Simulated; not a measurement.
**Band gap of PtSe2/PtSe2 (aligned bilayer) from density functionals to GW**

Aim: the gap of PtSe2/PtSe2 (aligned bilayer) at several levels of theory on one structure, with the time that each takes.

Program: an electronic-structure code. Level of theory: density functionals, hybrids and G0W0, plane waves, PAW. Results are calculated unless marked as measured.

### Step 1. Set-up

The cell holds 6 atoms: 2 Pt and 4 Se. Its edges and angles: a = 3.740 Å, b = 3.740 Å, c = 39.500 Å, α = 90.0°, β = 90.0°, γ = 120.0°. It derives from Pt1Se2. Regions: layer 1 (PtSe2), 3 atoms (1 Pt and 2 Se); layer 2 (PtSe2), 3 atoms (1 Pt and 2 Se). Vacuum lies along c.

The structure was relaxed with PBE-D3(BJ) (ions only). At the settings of the band run the largest force is still 0.10 eV/Å. The runs that relaxed it are not among those shown. Spin-orbit coupling is left out unless a step names it. The Coulomb interaction is cut off across the vacuum.

### Step 2. PBE on the 6×6×1 mesh

Levels along a band path, at the cheap level, show where the edges lie and whether the meshes to come will hold them.

This step: DFT, PBE, plane waves, PAW; PAW set soft_1.

input.yaml reads:

```yaml
crystal:
  lattice:
    - [3.74, 0.0, 0.0]
    - [-1.87, 3.2389350102, 0.0]
    - [0.0, 0.0, 39.5]
  atoms:
    - { symbol: Pt, position: [0.0, 0.0, 0.4300956978] }
    - { symbol: Se, position: [0.3333333333, 0.6666666667, 0.4630343396] }
    - { symbol: Se, position: [0.6666666667, 0.3333333333, 0.3969395353] }
    - { symbol: Pt, position: [0.3333333333, 0.6666666667, 0.5699043022] }
    - { symbol: Se, position: [0.6666666667, 0.3333333333, 0.6030604647] }
    - { symbol: Se, position: [0.0, 0.0, 0.5369656604] }
  periodic: [true, true, false]
kpoints:
  mp_grid: { grid: [6, 6, 1] }
  band_path:
    path:
      - [0, 0, 0]
      - [0.5, 0, 0]
      - [0.3333333333333, 0.3333333333333, 0]
      - [0, 0, 0]
    npoints: 10
hamiltonian:
  xc: pbe
  pseudopotentials: { kind: paw, paw: { folder: soft_1 } }
scf:
  occupations: { method: fermi_dirac, width: 0.02 }
  n_extra_bands: 6
output:
  eigenvalues: true
  forces: true
  stress: true
```

Started as:

```
$ dft run input.yaml --threads 32 --pin off --max-ram 82944MiB --backend cuda --events-out ev --progress --plain --runs-dir out --devices 1 --max-vram 78GiB
```

Numbers of over 12 decimals in the logs are rounded to 6 here.

Output:

```text
scf.n_extra_bands = 6 over 50 filled bands (N_el = 100.0): the run solves 56 bands
GPUs: using 1 of 1 available (devices: 1).
Engine: dft, aarch64-unknown-linux-gnu
Pseudopotentials: kind: paw
Pseudopotential: Pt, paw, valence charge 18, recommended cutoff 420 eV (normal), soft_1/Pt.paw
Pseudopotential: Se, paw, valence charge 16, recommended cutoff 420 eV (normal), soft_1/Se.paw
Functional definition: PBE
  parameter kappa = 0.804
  parameter beta = 0.066725
  exchange = pbe_x(kappa = kappa, mu = beta*pi^2/3)
  correlation = pbe_c(beta = beta)
device memory: the entry about to start is reckoned to put 12.8 GiB on a device that reports 166.1 GiB free (of which the cap on the GPU budget leaves the run 78.0 GiB)
GPU FFT provider: cuFFT
GPU libraries: cuBLAS 13.8.1, cuFFT 12.4.0, cuSOLVER 12.3.2
GPU matrix products: emulated (plane waves: as basis.precision tells), large ones in fixed point in workspaces of 1.00 GiB
Crystal: 6 atoms, lattice volume = 478.488 Å³
Basis set: ecut = 420 eV, 9409 PW (Γ), exchange–correlation on 50×50×540 points (8 copies of the dense FFT grid, shifted against one another)
Bands: 56, of which v1, the nominal top of the filled ones, is band 50 counted from 1 (49 counted from 0)
Symmetry: 12 space group operations
Space group: P-3m1 (ITA 164), of the structure as read, at distance tolerance 7.8e-5 Å
k-points: 7 of 36
Non-local potential: Pt, projectors of the file, l = 0: 3, l = 1: 2, l = 2: 2, l = 3: 1
Non-local potential: Se, projectors of the file, l = 0: 2, l = 1: 2, l = 2: 3, l = 3: 1
PAW form: soft (Blöchl's): semilocal exchange-correlation on the pseudo side does not see the compensation charge
PAW one-centre angular grid: Pt, 590 points (default); XC on 64 Gauss nodes
PAW one-centre angular grid: Se, 590 points (default); XC on 64 Gauss nodes
Initial density: superposition of atomic densities (neutral atoms: chi_scale 0, normalization atom)
Initial wavefunctions: pseudopotential atomic-orbital guess
GPU buffer pool allocated for 168750 grid points (all kernels)
GPU transforms: local potential and band sums: pruned to the plane-wave sphere, on 25×25×270
Functional: x = pbe(κ = 0.804, μ = 0.219515), c = pbe(β = 0.066725)
SCF iter   1: F=—  HF=-46929.683172 eV  |F-HF|=—  |Δ(HF+E_count)|=         —  Δρ=4.11e-2  dr2=8.93e0  ethr=3.10e-3  ⟨swp⟩=12.6  Hψ=2057  notcnv=0
preconditioner: auto → Resta (q_TF=auto, 2.102 Å⁻¹)  ε∞=3.0  [insulator: Δε(μ)=1.261 eV  Ē_g=7.975 eV  σ=0.020 eV  W_gap=1.00  n_scr=92 (ndim 8)  ℏωp=11.3 eV  f_vac=0.707  D(μ)=0.00/eV (n_scr^D=0)  ε∞_Penn≈3.0  vacuum switching on, ρ_ref=4.6e-3 e/Å³]
SCF iter   2: F=—  HF=-46928.742171 eV  |F-HF|=—  |Δ(HF+E_count)|=   9.41e-1  Δρ=2.01e-2  dr2=3.56e0  ethr=3.10e-3  ⟨swp⟩=4.0  Hψ=1012  notcnv=0  defer=14
SCF iter   3: F=—  HF=-46928.107573 eV  |F-HF|=—  |Δ(HF+E_count)|=   6.35e-1  Δρ=9.07e-3  dr2=1.74e-1  ethr=3.10e-3  ⟨swp⟩=3.1  Hψ=737  notcnv=0  defer=9
SCF iter   4: F=—  HF=-46928.098474 eV  |F-HF|=—  |Δ(HF+E_count)|=   9.10e-3  Δρ=2.30e-3  dr2=2.41e-1  ethr=1.74e-4  ⟨swp⟩=4.3  Hψ=746  notcnv=0  defer=8
SCF iter   5: F=—  HF=-46928.080897 eV  |F-HF|=—  |Δ(HF+E_count)|=   1.76e-2  Δρ=7.01e-4  dr2=1.54e-2  ethr=1.74e-4  ⟨swp⟩=3.1  Hψ=677  notcnv=0  defer=10
SCF iter   6: F=—  HF=-46928.079506 eV  |F-HF|=—  |Δ(HF+E_count)|=   1.39e-3  Δρ=2.55e-4  dr2=3.01e-4  ethr=1.54e-5  ⟨swp⟩=2.9  Hψ=645  notcnv=0  defer=10
SCF iter   7: F=—  HF=-46928.079406 eV  |F-HF|=—  |Δ(HF+E_count)|=   1.00e-4  Δρ=7.91e-5  dr2=1.78e-4  ethr=3.01e-7  ⟨swp⟩=4.9  Hψ=975  notcnv=0  defer=10
SCF iter   8: F=—  HF=-46928.079549 eV  |F-HF|=—  |Δ(HF+E_count)|=   1.42e-4  Δρ=3.60e-5  dr2=3.11e-5  ethr=1.78e-7  ⟨swp⟩=2.3  Hψ=523  notcnv=0  defer=10
SCF iter   9: F=—  HF=-46928.079859 eV  |F-HF|=—  |Δ(HF+E_count)|=   3.10e-4  Δρ=8.09e-6  dr2=1.99e-6  ethr=3.11e-8  ⟨swp⟩=3.0  Hψ=705  notcnv=0  defer=10
SCF iter  10: F=—  HF=-46928.079859 eV  |F-HF|=—  |Δ(HF+E_count)|=   6.36e-8  Δρ=3.51e-6  dr2=5.52e-7  ethr=1.99e-9  ⟨swp⟩=2.7  Hψ=712  notcnv=0  defer=10
SCF iter  11: F=-46928.079859 eV  HF=-46928.079859 eV  |F-HF|=1.69e-8  |Δ(HF+E_count)|=   2.79e-8  Δρ=9.17e-7  dr2=2.42e-8  ethr=1.00e-10  ⟨swp⟩=16.3  Hψ=2259  notcnv=0
SCF 1 converged in 11 iterations: F = -46928.079859 eV  dr2 = 2.42e-8
[...]
device memory: the entry about to start is reckoned to put 6.4 GiB on a device that reports 182.4 GiB free (of which the cap on the GPU budget leaves the run 78.0 GiB)
NSCF: frozen V_eff on 31 k-points, pencils in batches of 32, up to order 248
SCF converged after 11 iterations
Free energy (F): -46928.079859 eV
Harris-Foulkes:  -46928.079859 eV  (|F-HF|=1.69e-8)
Internal energy: -46928.079859 eV  (E = F + TS)
E sigma→0 (E₀):  -46928.079859 eV
Fermi energy:    -4.754506 eV
--- Per-component energies (eV) ---
  E_band       = -3697.103287
  E_kinetic    = 1632.645744
  E_local      = -496134.350645  (includes V_loc(G=0)·N_el)
  E_nonlocal   = -1008.859447
  E_hartree    = 247053.436570
  E_xc         = -804.279627
  E_vxc        = -903.229568  (∫ρ·V_xc dr)
  E_paw        = -27488.958528  (= ΣΔE_a)
  E_vpaw       = -1390.127604  (= ΣTr[D̂ρ^β])
  E_aug_tail   = 0.000736  (compensation charges beyond the density's cutoff)
  E_ewald      = 229822.285338
  E_smearing   = -0.000000  (= −TS)
  E_closure    = -0.000000  (closes the sum)
  Σ components = -46928.079859   (vs F -46928.079859, Δ=0.00e0)
--- Forces (eV/Å), atoms counted from 1 ---
  atom   1  Pt    -0.00000000    -0.00000000    -0.08447922
  atom   2  Se    -0.00000000    -0.00000000    -0.04788098
  atom   3  Se    -0.00000000     0.00000000    -0.09640960
  atom   4  Pt     0.00000000     0.00000000     0.08447922
  atom   5  Se     0.00000000    -0.00000000     0.09640960
  atom   6  Se     0.00000000     0.00000000     0.04788098
  max |Σ_I F_I| component: 3.47e-17 eV/Å
--- 2D stress c σ (N/m, compression-positive) ---
        1.409507      -0.000000       0.000000
        0.000000       1.409507       0.000000
        0.000000       0.000000       0.000000
  P = ½ c Tr σ = 1.4095 N/m
--- Band table (eV; the first three rows and the last of 7) ---
  k-point 0: bands = [... 46 lower, -5.8351, -5.6923, -5.6923, -5.4865, -2.8479, -2.8479, -2.7215, -2.7215, ... 2 higher]
  k-point 1: bands = [... 46 lower, -5.9167, -5.8768, -5.7514, -5.2336, -4.1251, -3.8310, -3.1991, -2.9891, ... 2 higher]
  k-point 2: bands = [... 46 lower, -6.6732, -6.5181, -6.4630, -6.0715, -4.2027, -3.5031, -3.2926, -2.9841, ... 2 higher]
  k-point 6: bands = [... 46 lower, -6.7430, -6.6489, -6.6376, -6.6376, -4.2961, -3.9353, -3.9353, -3.5709, ... 2 higher]
```

Run time: 1.7 s. Hardware: 1 × NVIDIA GB200 (shared by 2 runs) with 32 threads of Arm Neoverse V2, shared host; peak memory 1.1 GiB; 4.7 s of CPU time.

The column dr2 measures how far the density is from self-consistency, as an energy; F and HF (Harris–Foulkes) agree once it is small.

Numbers from this step:

| Item | Value |
| --- | --- |
| filled bands | 50 |
| gap | 0.6317 eV |
| valence top at | k = (0.067, 0.067, 0.000) |
| conduction bottom at | k = (0.250, 0.000, 0.000) |
| least direct gap | 1.071 eV |
| cell height | 39.5 Å |
| thickness between outer atoms | 8.142 Å |
| ionisation potential (top face) | 5.145 eV |
| electron affinity (top face) | 4.513 eV |

The gap is indirect, with the least direct gap 0.44 eV higher.

### Step 3. PBE+SOC on the 6×6×1 mesh

The many-body steps leave out spin-orbit coupling, so its effect is taken from a two-component run, with twice the bands.

This step: DFT, PBE with spin-orbit coupling, plane waves, PAW; PAW set soft_1.

input.yaml, the sections that differ from step 2:

```yaml
kpoints:
  mp_grid: { grid: [6, 6, 1] }
  band_path:
    path:
      - [0.0, 0.0, 0.0]
      - [0.5, 0.0, 0.0]
      - [0.3333333333, 0.3333333333, 0.0]
      - [0.0666666667, 0.0666666667, 0.0]
      - [0.25, 0.0, 0.0]
      - [0.2, 0.0, 0.0]
    npoints: 1
hamiltonian:
  xc: pbe
  pseudopotentials: { kind: paw_fr, paw: { folder: soft_1 } }
scf:
  occupations: { method: fermi_dirac, width: 0.02 }
  n_extra_bands: 12
magnetization:
  noncollinear: true
  spin_orbit: true
# crystal, output: as in step 2
```

Output:

```text
[...]
GPUs: using 1 of 1 available (devices: 1).
[...]
non-collinear run that drives no moment, with spin-orbit: no starting moment large enough to seed its density (crystal.atoms[].spin), no starting occupations that ask for one, no magnetisation constraint and no magnetic field, so the semilocal B_xc is pinned to zero
[...]
Crystal: 6 atoms, lattice volume = 478.488 Å³
Basis set: ecut = 420 eV, 9409 PW (Γ), exchange–correlation on 50×50×540 points (8 copies of the dense FFT grid, shifted against one another)
Bands: 112, of which v1, the nominal top of the filled ones, is band 100 counted from 1 (99 counted from 0)
Symmetry: 12 space group operations + 12 with time reversal
[...]
k-points: 7 of 36
Projection manifold: j_resolved (fully-relativistic pseudo-atomic orbitals)
[...]
SCF iter   1: F=—  HF=-46999.911752 eV  |F-HF|=—  |Δ(HF+E_count)|=         —  Δρ=4.28e-2  dr2=1.02e1  dr2_m=0.00e0 (ungated)  ethr=3.10e-3  |M|=0.00e0 ∫|m|=0.00e0 μB  |m|>n=0.0e0 m-floor=0.0e0 τ_xc=0.0e0  β_m=0.30  ⟨swp⟩=15.3  Hψ=2600  notcnv=0
[...]
spin=Noncollinear: Resta preconditioning applied to the charge; magnetization (m_x, m_y, m_z) channels mix plain (no charge-response kernel on spin).
SCF iter   2: F=—  HF=-46998.132379 eV  |F-HF|=—  |Δ(HF+E_count)|=    1.78e0  Δρ=1.52e-2  dr2=4.93e-1  dr2_m=0.00e0 (ungated)  ethr=3.10e-3  |M|=0.00e0 ∫|m|=0.00e0 μB  |m|>n=0.0e0 m-floor=0.0e0 τ_xc=0.0e0  β_m=0.31  ⟨swp⟩=3.4  Hψ=969  notcnv=0  defer=28
[...]
SCF iter   6: F=—  HF=-46998.056599 eV  |F-HF|=—  |Δ(HF+E_count)|=   2.47e-4  Δρ=2.70e-4  dr2=6.03e-4  dr2_m=0.00e0 (ungated)  ethr=9.19e-6  |M|=0.00e0 ∫|m|=0.00e0 μB  |m|>n=0.0e0 m-floor=0.0e0 τ_xc=0.0e0  β_m=0.64  ⟨swp⟩=3.0  Hψ=646  notcnv=0  defer=28
[...]
SCF 1 converged in 10 iterations: F = -46998.055495 eV  dr2 = 2.31e-8
[...]
SCF converged after 10 iterations
[...]
--- Band table (eV; the first three rows and the last of 7) ---
[...]
```

Run time: 2.3 s. Hardware: 1 × NVIDIA GB200 (shared by 2 runs) with 32 threads; peak memory 1.3 GiB; 11 s of CPU time.

This step gave:

| Item | Value |
| --- | --- |
| gap | 0.6184 eV |
| valence top at | k = (0.067, 0.067, 0.000) |
| conduction bottom at | k = (0.250, 0.000, 0.000) |
| least direct gap | 1.012 eV |
| cell height | 39.5 Å |
| thickness between outer atoms | 8.142 Å |
| ionisation potential (top face) | 5.103 eV |
| electron affinity (top face) | 4.485 eV |

The gap stands −0.01 eV against PBE.

### Step 4. HSE06 on the 6×6×1 mesh

HSE06 mixes in a quarter of exact exchange at short range. Exchange couples all pairs of k points, which makes a full band path dear, so levels are read on the mesh and at chosen points.

This step: DFT, HSE06, plane waves, PAW; PAW set soft_1.

Edit input.yaml of step 3 so:

```diff
@@ -25,13 +25,8 @@
 hamiltonian:
-  xc: pbe
-  pseudopotentials: { kind: paw_fr, paw: { folder: soft_1 } }
+  xc: hse06
+  pseudopotentials: { kind: paw, paw: { folder: soft_1 } }
 scf:
-  occupations: { method: fermi_dirac, width: 0.02 }
-  n_extra_bands: 12
-magnetization:
-  noncollinear: true
-  spin_orbit: true
+  occupations: { method: fixed }
+  n_extra_bands: 6
 output:
   eigenvalues: true
-  forces: true
-  stress: true
```

Output:

```text
[...]
GPUs: using 1 of 1 available (devices: 1).
[...]
davidson cushion auto → on  (no smearing: the cushion is to keep the highest requested band from converging to the state above it; pin scf.eigensolver.cushion to override)
[...]
Crystal: 6 atoms, lattice volume = 478.488 Å³
Basis set: ecut = 420 eV, 9409 PW (Γ)
Bands: 56, of which v1, the nominal top of the filled ones, is band 50 counted from 1 (49 counted from 0)
[...]
k-point 0: bands = [... 46 lower, -6.3081, -6.1503, -6.1503, -5.8700, -2.6759, -2.6759, -2.5372, -2.5372, ... 2 higher]
  k-point 1: bands = [... 46 lower, -6.4899, -6.4631, -6.3065, -5.6984, -4.0425, -3.7355, -3.0238, -2.7907, ... 2 higher]
  k-point 2: bands = [... 46 lower, -7.4052, -7.2254, -7.1382, -6.6778, -4.0994, -3.3517, -3.1105, -2.7643, ... 2 higher]
  k-point 6: bands = [... 46 lower, -7.7050, -7.5955, -7.5489, -7.5489, -4.1836, -3.7762, -3.7762, -3.3679, ... 2 higher]
  the weakly bound empty levels are not read free of the cell's end (exact_exchange)
[key lines of the parts left out:]
Free energy (F): -46938.355120 eV
Fermi energy:    -5.698448 eV
```

Run time: 15 s. Hardware: 1 × NVIDIA GB200 (shared by 2 runs) with 32 threads; peak memory 2.6 GiB; 79 s of CPU time.

This step gave:

```yaml
gap: 1.145 eV
valence_top_at: k = (0.067, 0.067, 0.000)
conduction_bottom_at: k = (0.250, 0.000, 0.000)
least_direct_gap: 1.626 eV
ionisation_potential_top_face: 5.582 eV
electron_affinity_top_face: 4.436 eV
```

The gap stands +0.51 eV against PBE.

[end of part 1 of 2]

[Paths, hosts, dates, memory and timing lines, banners, echoed tables and standing remarks are left out of the program output.]

[Logs are printed without paths, hosts, clocks, repeated set-up lines and the standing remarks that a program may print on its own settings, such as how far it seeks lower states.]

[Runs of the session that timed out or met a known fault of the program may be left out.]

[Cells called generated may have been cut or substituted from an entry of the Crystallography Open Database or the Materials Project.]

[Hosts, paths, dates, database ids (printed as entryN), source tags and the programs' standing remarks are cut or masked in the printed files.]
